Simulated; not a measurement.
# A low-energy model for ReSe2 (1T sheet): bands, U and J, part 2 of 3

Aim: U, U′ and J for the Re t2g shell of ReSe2 (1T sheet).

Non-magnetic PBE, then constrained RPA, plane waves, PAW.

So far: The structure; PBE bands and orbital weights.

## 3. Constrained RPA: Re t2g + anion p, bands v8 to c1, 6×6×1 mesh, medium accuracy

Constrained RPA screens the interaction with every transition except those inside the target bands, which a later many-body model would treat itself.

This step: constrained RPA on PBE, plane waves, PAW.

input.yaml reads:

```yaml
crystal:
  lattice:
    - [0.0, 2.2674625, 2.2674625]
    - [2.2674625, -2.2674625, 0.0]
    - [17.28985399, 17.28985399, -17.28985399]
  atoms:
    - { symbol: Re, position: [0.0, 0.0, 0.3184544851] }
    - { symbol: Se, position: [0.3333333333, 0.6666666667, 0.3772220852] }
    - { symbol: Se, position: [0.6666666667, 0.3333333333, 0.259686885] }
  periodic: [true, true, false]
kpoints:
  mp_grid: { grid: [12, 12, 1] }
hamiltonian:
  xc: pbe
scf:
  occupations: { method: gaussian, width: 0.08 }
  n_extra_bands: 19
  max_iter: 150
  lower_state_search: "off"
output:
  crpa:
    kmesh: [6, 6, 1]
    target_bands: [v8, c1]
    projections:
      - { species: Re, l: d, shell: 5, orbitals: [dxz, dyz, dxy] }
      - { species: Se, l: p, shell: 4 }
  local_orbitals:
    kmesh: [12, 12, 1]
    orbitals:
      - { species: Re, l: d, shell: 5, orbitals: [dxz, dyz, dxy] }
      - { species: Se, l: p, shell: 4 }
    window: { bands: [v8, c1] }
    seedname: lo
```

Run with:

```sh
dft run input.yaml --threads 4 --pin off --max-ram 14745MiB --backend cpu --events-out ev --progress --plain --runs-dir out
```

Numbers of over 12 decimals in the logs are rounded to 6 here.

The program printed:

```text
[...]
Crystal: 3 atoms, lattice volume = 266.681 Å³
Basis set: ecut = 420 eV, 5309 PW (Γ)
Bands: 43, of which v1, the nominal top of the filled ones, is band 24 counted from 1 (23 counted from 0)
Symmetry: 12 space group operations
[...]
k-points: 19 of 144
[...]
SCF iter   1: F=—  HF=-21806.324574 eV  |F-HF|=—  |Δ(HF+E_count)|=         —  Δρ=4.53e-3  dr2=1.98e-1  ethr=1.77e-3  ⟨swp⟩=11.6  Hψ=5711  notcnv=0  defer=143
[...]
SCF iter   7: F=-21806.303185 eV  HF=-21806.303185 eV  |F-HF|=4.73e-10  |Δ(HF+E_count)|=   2.42e-7  Δρ=1.54e-6  dr2=1.14e-8  ethr=2.13e-10  ⟨swp⟩=21.4  Hψ=6814  notcnv=0
SCF 1 converged in 7 iterations: F = -21806.303185 eV  dr2 = 1.14e-8
[...]
NSCF: frozen V_eff on 22 k-points
[...]
cRPA screening: q 1/36
cRPA screening: q 2/36
cRPA screening: q 6/36 (q-point 3)
cRPA screening: q 10/36 (q-point 4)
cRPA screening: q 12/36 (q-point 8)
cRPA screening: q 14/36 (q-point 9)
cRPA screening: q 18/36 (q-point 10)
cRPA screening: q 22/36 (q-point 11)
cRPA screening: q 26/36 (q-point 12)
cRPA screening: q 28/36 (q-point 15)
cRPA screening: q 30/36 (q-point 16)
cRPA screening: q 34/36 (q-point 17)
cRPA screening: q 36/36 (q-point 22)
SCF converged after 7 iterations
Free energy (F): -21806.303185 eV
[...]
Internal energy: -21806.295211 eV  (E = F + TS)
E sigma→0 (E₀):  -21806.299198 eV
Entropy (-TS):   -0.007974 eV (-2.658 meV/atom)
Fermi energy:    -4.431015 eV
[...]
--- Band table (eV; the first three rows and the last of 19) ---
  k-point 0: bands = [... 20 lower, -6.6107, -5.7904, -5.7904, -3.8237, -3.8237, -1.3073, -1.3073, -0.9271, ... 15 higher]
  k-point 1: bands = [... 20 lower, -6.6489, -6.0413, -5.9722, -4.1839, -3.7208, -1.8824, -1.4041, -0.6911, ... 15 higher]
  k-point 2: bands = [... 20 lower, -7.0365, -6.3581, -6.2612, -4.5449, -3.6261, -2.6754, -1.5513, -0.2294, ... 15 higher]
  k-point 18: bands = [... 20 lower, -8.6385, -8.6385, -4.7115, -4.7115, -4.0948, -1.8630, -1.8630, -0.0770, ... 15 higher]
  the weakly bound empty levels are not read free of the cell's end (no_gap_told)
--- cRPA (band scheme, projected local orbitals): target bands 17..25 (1-based), 9 Wannier function(s), 6×6×1 mesh, 50 bands' worth read of 55 solved, ecut_chi 136.0 eV, v(q+G=0) probe_charge, pair densities all_electron ---
  bands read: the sum over 50 bands ends inside a degenerate multiplet in 2 slots, whose members it reads at an even weight; the widest, k=14: bands 50 to 51 (counted from 1) at 1/2 each
  χ-basis size per q: N_G = 855..993
  window electrons = 15.0000, filled by tetrahedron_uncorrected; constrained ε̄⁻¹(q = 0, 0) head = 0.544633; min gauge Gram eig = 0.2641
  Kanamori averages over each shell's own Wannier functions (sites counted from 0, functions from 1):
  Each shell's averages of U are screened by what lies outside the whole window alone: parameters of one model of all the shells.
    Site 0, 5D, 3 of 5 d orbitals (Wannier functions 1, 2, 3; wannier90's mr 2, 3, 5):
      screened: U = 3.5271 eV, U' = 2.7373 eV, J = 0.3714 eV
      screened, to within: U = 5.9e-3 eV, U' = 5.9e-3 eV, J = 6.5e-4 eV
      bare: V = 12.9099 eV, V' = 11.8078 eV, J = 0.5223 eV
    Site 1, 4P, 3 of 3 p orbitals (Wannier functions 4, 5, 6; wannier90's mr 1, 2, 3):
      screened: U = 3.3829 eV, U' = 2.5305 eV, J = 0.2906 eV
      screened, to within: U = 5.9e-3 eV, U' = 5.9e-3 eV, J = 7.9e-4 eV
      bare: V = 10.4367 eV, V' = 8.9075 eV, J = 0.4796 eV
    Site 2, 4P, 3 of 3 p orbitals (Wannier functions 7, 8, 9; wannier90's mr 1, 2, 3):
      screened: U = 3.3829 eV, U' = 2.5305 eV, J = 0.2906 eV
      screened, to within: U = 5.9e-3 eV, U' = 5.9e-3 eV, J = 7.9e-4 eV
      bare: V = 10.4367 eV, V' = 8.9075 eV, J = 0.4796 eV
  Hermiticity witness max|P − P†| over intra, direct and exchange elements: 1.51e-14 eV (screened), 8.91e-16 eV (bare)
  Reality witness max|Im| over intra, direct and exchange elements: 3.41e-12 eV (screened), 8.32e-12 eV (bare)
```

It took 7.7 min on 4 threads of Arm Neoverse V1, shared host; peak memory 1.9 GiB; 30 min of CPU time.

Numbers from this step:

```yaml
u: 3.527 eV
u_prime_inter_orbital: 2.737 eV
j: 0.3714 eV
bare_v: 12.91 eV
bare_j: 0.5223 eV
stated_bound_on_u: 0.005857 eV
u_over_bare_v: 0.2732
electrons_in_the_window: 15.00
head_of_the_constrained_inverse_dielectric_matrix: 0.5446
least_eigenvalue_of_the_projection_s_overlap: 0.2641
target_functions: 9
bands_in_the_sums: 50
r_m_s_miss_of_the_model_bands: 0.004474 eV
width_of_the_target_bands: 8.689 eV
weight_of_the_projected_orbitals_in_the_window: 0.9399
```

On the Re t2g shell, screening brings the on-site interaction from 12.9 eV down to U = 3.53 eV.

Kanamori averages over each shell's functions. Crpa shells, by row:

| site | element | shell | orbitals | U (eV) | U' (eV) | J (eV) | bare V (eV) | bare V' (eV) | bare J (eV) | bound on U (eV) |
| --- | --- | --- | --- | --- | --- | --- | --- | --- | --- | --- |
| 1 | Re | 5D | 3 | 3.527 | 2.737 | 0.3714 | 12.91 | 11.81 | 0.5223 | 0.005857 |
| 2 | Se | 4P | 3 | 3.383 | 2.531 | 0.2906 | 10.44 | 8.907 | 0.4796 | 0.005855 |
| 3 | Se | 4P | 3 | 3.383 | 2.531 | 0.2906 | 10.44 | 8.907 | 0.4796 | 0.005855 |

Density-density elements U_iijj, eV. U matrix, by row:

| orbital | Re1 dxz | Re1 dyz | Re1 dxy | Se2 pz | Se2 px | Se2 py | Se3 pz | Se3 px | Se3 py |
| --- | --- | --- | --- | --- | --- | --- | --- | --- | --- |
| Re1 dxz | 3.527 | 2.737 | 2.737 | 1.516 | 1.942 | 1.466 | 1.942 | 1.516 | 1.466 |
| Re1 dyz | 2.737 | 3.527 | 2.737 | 1.368 | 1.664 | 1.368 | 1.942 | 1.466 | 1.516 |
| Re1 dxy | 2.737 | 2.737 | 3.527 | 1.466 | 1.942 | 1.516 | 1.664 | 1.368 | 1.368 |
| Se2 pz | 1.516 | 1.368 | 1.466 | 3.383 | 2.531 | 2.531 | 1.297 | 1.363 | 1.225 |
| Se2 px | 1.942 | 1.664 | 1.942 | 2.531 | 3.383 | 2.531 | 1.363 | 1.297 | 1.225 |
| Se2 py | 1.466 | 1.368 | 1.516 | 2.531 | 2.531 | 3.383 | 1.225 | 1.225 | 1.164 |
| Se3 pz | 1.942 | 1.942 | 1.664 | 1.297 | 1.363 | 1.225 | 3.383 | 2.531 | 2.531 |
| Se3 px | 1.516 | 1.466 | 1.368 | 1.363 | 1.297 | 1.225 | 2.531 | 3.383 | 2.531 |
| Se3 py | 1.466 | 1.516 | 1.368 | 1.225 | 1.225 | 1.164 | 2.531 | 2.531 | 3.383 |

Exchange elements U_ijji, eV. J matrix, by row:

| orbital | Re1 dxz | Re1 dyz | Re1 dxy | Se2 pz | Se2 px | Se2 py | Se3 pz | Se3 px | Se3 py |
| --- | --- | --- | --- | --- | --- | --- | --- | --- | --- |
| Re1 dxz | - | 0.371 | 0.371 | 0.034 | 0.151 | 0.007 | 0.151 | 0.034 | 0.007 |
| Re1 dyz | 0.371 | - | 0.371 | 0.004 | 0.049 | 0.004 | 0.151 | 0.007 | 0.034 |
| Re1 dxy | 0.371 | 0.371 | - | 0.007 | 0.151 | 0.034 | 0.049 | 0.004 | 0.004 |
| Se2 pz | 0.034 | 0.004 | 0.007 | - | 0.291 | 0.291 | 0.003 | 0.015 | 0.001 |
| Se2 px | 0.151 | 0.049 | 0.151 | 0.291 | - | 0.291 | 0.015 | 0.003 | 0.001 |
| Se2 py | 0.007 | 0.004 | 0.034 | 0.291 | 0.291 | - | 0.001 | 0.001 | 0.001 |
| Se3 pz | 0.151 | 0.151 | 0.049 | 0.003 | 0.015 | 0.001 | - | 0.291 | 0.291 |
| Se3 px | 0.034 | 0.007 | 0.004 | 0.015 | 0.003 | 0.001 | 0.291 | - | 0.291 |
| Se3 py | 0.007 | 0.034 | 0.004 | 0.001 | 0.001 | 0.001 | 0.291 | 0.291 | - |

Projected local orbitals of the target window. Electronic bands along the path, in eV, zero at the Fermi level; # counts the bands kept:

| point | #4 | #5 | #6 | #7 | #8 | #9 |
| --- | --- | --- | --- | --- | --- | --- |
| Γ | -3.50 | -2.18 | -1.36 | -1.36 | 0.61 | 0.61 |
| halfway | -3.36 | -2.84 | -2.27 | -1.83 | -0.17 | 0.73 |
| M | -3.86 | -3.15 | -2.96 | -1.25 | 0.71 | 1.02 |
| halfway | -4.36 | -4.09 | -3.31 | -1.20 | 0.53 | 0.86 |
| K | -4.37 | -4.21 | -4.21 | -0.28 | -0.28 | 0.34 |
| halfway | -3.87 | -3.32 | -2.41 | -1.40 | -0.34 | 0.55 |
| Γ | -3.50 | -2.18 | -1.36 | -1.36 | 0.61 | 0.61 |

The same for Kohn-Sham, solved directly:

| point | #4 | #5 | #6 | #7 | #8 | #9 |
| --- | --- | --- | --- | --- | --- | --- |
| Γ | -3.50 | -2.18 | -1.36 | -1.36 | 0.61 | 0.61 |
| M | -3.86 | -3.15 | -2.96 | -1.25 | 0.71 | 1.02 |
| K | -4.37 | -4.21 | -4.21 | -0.28 | -0.28 | 0.34 |
| Γ | -3.50 | -2.18 | -1.36 | -1.36 | 0.61 | 0.61 |

The first set of electronic bands as a text plot (rows in eV):

```
    0.9 |   ********      ***********        *******
    0.5 |***        ********   **********  **       **   ********
    0.2 |   **      ****             *** **           *******
   -0.2 |     ******                    *****       *****
   -0.6 |                             ***  *********
   -0.9 |                           **            **
   -1.3 |***            ************                **       ****
   -1.7 |   ****  ******                              *******
   -2.0 |***  ****                                    *****  ****
   -2.4 |   ****  ****                              **     **
   -2.7 |       ****  ******                      **     **
   -3.1 | ******    **      *******                   **********
   -3.5 |*******************    ** **          ***  *************
   -3.8 | **    **      ********  *  ***     **   ****       ***
   -4.2 |   **                  ****    ************  ***
   -4.5 |     **  **               ***************         **
   -4.9 |       **    ****        ****       **     **   **
   -5.3 |         ****    ********    **          **  ***
   -5.6 |           **                  *  **  *******
   -6.0 |         *****************************
   -6.3 |       **    **                *****  ***    ***
   -6.7 |     **                     ***     **          **
   -7.1 | ****          **         **                      *****
   -7.4 |*                *********                             *
         Γ                   M           K                      Γ
```

Onsite levels, by row:

| orbital | level less Fermi level (eV) |
| --- | --- |
| Re1 dxz | -1.824 |
| Re1 dyz | -1.824 |
| Re1 dxy | -1.824 |
| Se2 pz | -3.656 |
| Se2 px | -3.656 |
| Se2 py | -3.656 |
| Se3 pz | -3.656 |
| Se3 px | -3.656 |
| Se3 py | -3.656 |

Largest distinct elements between sites. Hoppings, by row:

| from | to | cell | distance (Å) | t (eV) |
| --- | --- | --- | --- | --- |
| Se2 py | Re1 dyz | 1 1 0 | 2.554 | 0.9921 |
| Se3 pz | Se2 pz | -1 -1 0 | 5.109 | 0.93 |
| Re1 dxy | Re1 dxy | 0 1 0 | 3.207 | -0.7257 |
| Se2 px | Se2 pz | 1 1 0 | 3.207 | 0.3833 |
| Se3 pz | Se3 pz | -1 0 0 | 3.207 | 0.3629 |
| Se3 px | Se3 pz | 1 1 0 | 3.207 | 0.359 |
| Se3 pz | Se2 pz | 0 -1 0 | 3.977 | 0.2852 |
| Re1 dyz | Re1 dxy | 1 1 0 | 3.207 | 0.2846 |
| Re1 dxz | Se3 px | -1 -1 0 | 2.554 | 0.2136 |
| Re1 dxz | Re1 dxz | 1 0 0 | 3.207 | 0.1956 |
| Se2 py | Se3 px | -1 0 0 | 3.977 | -0.1192 |
| Se3 py | Se3 py | 1 1 0 | 3.207 | -0.1107 |

## 4. Constrained RPA: Re d + anion p, bands v8 to c3, 6×6×1 mesh, medium accuracy

input.yaml, the sections that differ from step 3:

```yaml
output:
  crpa:
    kmesh: [6, 6, 1]
    target_bands: [v8, c3]
    projections: [{ species: Re, l: d, shell: 5 }, { species: Se, l: p, shell: 4 }]
  local_orbitals:
    kmesh: [12, 12, 1]
    orbitals: [{ species: Re, l: d, shell: 5 }, { species: Se, l: p, shell: 4 }]
    window: { bands: [v8, c3] }
    seedname: lo
# crystal, kpoints, hamiltonian, scf: as in step 3
```

The program printed:

```text
[...]
Crystal: 3 atoms, lattice volume = 266.681 Å³
Basis set: ecut = 420 eV, 5309 PW (Γ)
Bands: 43, of which v1, the nominal top of the filled ones, is band 24 counted from 1 (23 counted from 0)
Symmetry: 12 space group operations
[...]
k-points: 19 of 144
[...]
SCF iter   1: F=—  HF=-21806.324574 eV  |F-HF|=—  |Δ(HF+E_count)|=         —  Δρ=4.53e-3  dr2=1.98e-1  ethr=1.77e-3  ⟨swp⟩=11.6  Hψ=5711  notcnv=0  defer=143
[...]
SCF iter   7: F=-21806.303185 eV  HF=-21806.303185 eV  |F-HF|=4.73e-10  |Δ(HF+E_count)|=   2.42e-7  Δρ=1.54e-6  dr2=1.14e-8  ethr=2.13e-10  ⟨swp⟩=21.4  Hψ=6814  notcnv=0
SCF 1 converged in 7 iterations: F = -21806.303185 eV  dr2 = 1.14e-8
[...]
cRPA screening: q 1/36
cRPA screening: q 2/36
cRPA screening: q 6/36 (q-point 3)
cRPA screening: q 10/36 (q-point 4)
cRPA screening: q 12/36 (q-point 8)
cRPA screening: q 14/36 (q-point 9)
cRPA screening: q 18/36 (q-point 10)
cRPA screening: q 22/36 (q-point 11)
cRPA screening: q 26/36 (q-point 12)
cRPA screening: q 28/36 (q-point 15)
cRPA screening: q 30/36 (q-point 16)
cRPA screening: q 34/36 (q-point 17)
cRPA screening: q 36/36 (q-point 22)
SCF converged after 7 iterations
Free energy (F): -21806.303185 eV
[...]
Internal energy: -21806.295211 eV  (E = F + TS)
E sigma→0 (E₀):  -21806.299198 eV
Entropy (-TS):   -0.007974 eV (-2.658 meV/atom)
Fermi energy:    -4.431015 eV
[...]
--- Band table (eV; the first three rows and the last of 19) ---
  k-point 0: bands = [... 20 lower, -6.6107, -5.7904, -5.7904, -3.8237, -3.8237, -1.3073, -1.3073, -0.9271, ... 15 higher]
  k-point 1: bands = [... 20 lower, -6.6489, -6.0413, -5.9722, -4.1839, -3.7208, -1.8824, -1.4041, -0.6911, ... 15 higher]
  k-point 2: bands = [... 20 lower, -7.0365, -6.3581, -6.2612, -4.5449, -3.6261, -2.6754, -1.5513, -0.2294, ... 15 higher]
  k-point 18: bands = [... 20 lower, -8.6385, -8.6385, -4.7115, -4.7115, -4.0948, -1.8630, -1.8630, -0.0770, ... 15 higher]
  the weakly bound empty levels are not read free of the cell's end (no_gap_told)
[...]
χ-basis size per q: N_G = 855..993
[...]
Site 0, 5D, 5 of 5 d orbitals (Wannier functions 1, 2, 3, 4, 5; wannier90's mr 1, 2, 3, 4, 5):
      screened: U = 5.8839 eV, U' = 5.1068 eV, J = 0.3734 eV
      screened, to within: U = 1.5e-2 eV, U' = 1.5e-2 eV, J = 6.7e-4 eV
      bare: V = 13.0522 eV, V' = 12.0197 eV, J = 0.4980 eV
    Site 1, 4P, 3 of 3 p orbitals (Wannier functions 6, 7, 8; wannier90's mr 1, 2, 3):
      screened: U = 5.6016 eV, U' = 4.7447 eV, J = 0.4031 eV
      screened, to within: U = 1.5e-2 eV, U' = 1.5e-2 eV, J = 1.0e-3 eV
      bare: V = 11.1044 eV, V' = 9.8008 eV, J = 0.6104 eV
    Site 2, 4P, 3 of 3 p orbitals (Wannier functions 9, 10, 11; wannier90's mr 1, 2, 3):
      screened: U = 5.6016 eV, U' = 4.7447 eV, J = 0.4031 eV
      screened, to within: U = 1.5e-2 eV, U' = 1.5e-2 eV, J = 1.0e-3 eV
      bare: V = 11.1044 eV, V' = 9.8008 eV, J = 0.6104 eV
[...]
```

Elapsed: 11 min, on 4 threads; peak memory 2.1 GiB; 43 min of CPU time.

This step gave:

| Quantity | Value |
| --- | --- |
| U | 5.884 eV |
| U prime (inter-orbital) | 5.107 eV |
| J | 0.3734 eV |
| bare V | 13.05 eV |
| bare J | 0.4980 eV |
| stated bound on U | 0.01497 eV |
| U over bare V | 0.4508 |
| electrons in the window | 15.00 |
| head of the constrained inverse dielectric matrix | 0.7775 |
| least eigenvalue of the projection's overlap | 0.3868 |
| target functions | 11 |
| bands in the sums | 54 |
| r.m.s. miss of the model bands | 0.002593 eV |
| width of the target bands | 10.89 eV |
| weight of the projected orbitals in the window | 0.9287 |

On the Re d shell, screening brings the on-site interaction from 13.1 eV down to U = 5.88 eV.

Kanamori averages over each shell's functions. Crpa shells, by row:

| site | element | shell | orbitals | U (eV) | U' (eV) | J (eV) | bare V (eV) | bare V' (eV) | bare J (eV) | bound on U (eV) |
| --- | --- | --- | --- | --- | --- | --- | --- | --- | --- | --- |
| 1 | Re | 5D | 5 | 5.884 | 5.107 | 0.3734 | 13.05 | 12.02 | 0.498 | 0.01497 |
| 2 | Se | 4P | 3 | 5.602 | 4.745 | 0.4031 | 11.1 | 9.801 | 0.6104 | 0.01489 |
| 3 | Se | 4P | 3 | 5.602 | 4.745 | 0.4031 | 11.1 | 9.801 | 0.6104 | 0.01489 |

(Continued in part 3 of 3.)

[Paths, hosts, dates, memory and timing lines, banners, echoed tables and standing remarks are left out of the program output.]

[Logs are printed without paths, hosts, clocks, repeated set-up lines and the standing remarks that a program may print on its own settings, such as how far it seeks lower states.]

[Runs of the session that timed out or met a known fault of the program may be left out.]

[Hosts, paths, dates, database ids (printed as entryN), source tags and the programs' standing remarks are cut or masked in the printed files.]
